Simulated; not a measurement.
Computed results, one entry a study.

```cif
data_nio2
_symmetry_space_group_name_H-M 'P 1'
_symmetry_Int_Tables_number 1
_cell_length_a 2.7834
_cell_length_b 2.7834
_cell_length_c 28.3080
_cell_angle_alpha 90.000
_cell_angle_beta 90.000
_cell_angle_gamma 120.000
_cell_volume 189.93
loop_
_atom_site_label
_atom_site_type_symbol
_atom_site_fract_x
_atom_site_fract_y
_atom_site_fract_z
_atom_site_occupancy
Ni1 Ni 0.00000 0.00000 0.35326 1
O2 O 0.33333 0.66667 0.38623 1
O3 O 0.66667 0.33333 0.32029 1
_calc_subject 'NiO2 monolayer (1T): relaxing the cell for a phonon run'
_calc_method 'DFT PBEsol, scalar-relativistic, plane waves, PAW'
_calc_program 'unnamed code'
_calc_settings_of_one_run 'cutoff 420 eV, 12×12×1 k-mesh, fixed occupations'
_calc_cost '4 runs, 17 s in all on 4 threads of Arm Neoverse V2, shared host (the runs of this entry)'
_calc_notes 'This run has no spin polarisation, although Ni can carry a moment. Values taken over the cell’s volume include its vacuum. The program’s warnings: xc potential rough in thin density. The starting cell was built on a prototype and not taken from a measurement.'
_calc_space_group_after_relaxation_within_0p01_a 'P-3m1'
_calc_lattice_constant_a '2.783 Å'
_calc_lattice_constant_b '2.783 Å'
_calc_area_per_atom '2.24 Å²'
_calc_gap_on_the_k_mesh '1.30 eV'
```

[Logs are printed without paths, hosts, clocks, repeated set-up lines and the standing remarks that a program may print on its own settings, such as how far it seeks lower states.]

[Hosts, paths, dates, database ids (printed as entryN), source tags and the programs' standing remarks are cut or masked in the printed files.]
